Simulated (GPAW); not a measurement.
Records of electronic-structure calculations.

### Graphene, current along armchair, 4 cells wide; OH on top of one C, which is raised by 0.35 Å: transmission at several levels

The cell holds 130 atoms: 128 C, 1 O and 1 H. Its edges and angles: a = 9.840 Å, b = 12.000 Å, c = 34.087 Å, α = 90.0°, β = 90.0°, γ = 90.0°. Regions: left lead, 48 atoms (48 C); channel, 34 atoms (32 C, 1 O and 1 H); right lead, 48 atoms (48 C). Vacuum lies along b. The structure is stacked along c, and the current runs across the ab planes.

* method: GPAW LCAO, PAW setups; Landauer transmission from Green's functions with principal layers (ASE), zero bias (and 1 further level or step)
* program: GPAW 26.7.0
* settings of one run: szp(dzp) basis, PBE, grid spacing 0.18 Å, smearing width 0.1 eV, energies (-0.5, 0.5, 0.025) eV, broadening 0.001 eV, 5×1×2 SCF mesh, 8 k-points along the leads, period 8.52169 Å, temperature 500 K, bias (0.1, 0.2) V, collinear spin, repeats 2, starting moments on C, summing to 2 μB
* cost: 4 runs, 3.7 h in all on 1 thread of Arm Neoverse V2, shared host (the runs of this entry)
* notes: The geometry was built from estimated bond lengths and not relaxed, so the numbers describe this model structure. The currents use the zero-bias T(E) throughout, which holds only while the bias is small against the distance to the nearest feature. One magnetic start was tried; another order may lie lower. Within about eight thermal energies of the Fermi level ln T(E) bends sharply from one computed energy to the next, or the lead’s channel count changes, so the thermal averages, above all the thermopower, rest on an interpolation that may be rough.
* conductance: 0.0268 G₀
* transmission at the Fermi level, mean of the spins: 0.0250

In the szp basis the junction conducts 0.0268 G₀ at 500 K, with T = 0.0250 as the mean of the two spins at the Fermi level; no smaller basis tried comes within 10 % of that conductance. Measured against the first run (szp), the nearest curve is that of szp-LDA (r.m.s. 0.0042) and the farthest that of sz (0.029).

[Hosts, paths, dates, database ids (printed as entryN), source tags and the programs' standing remarks are cut or masked in the printed files.]
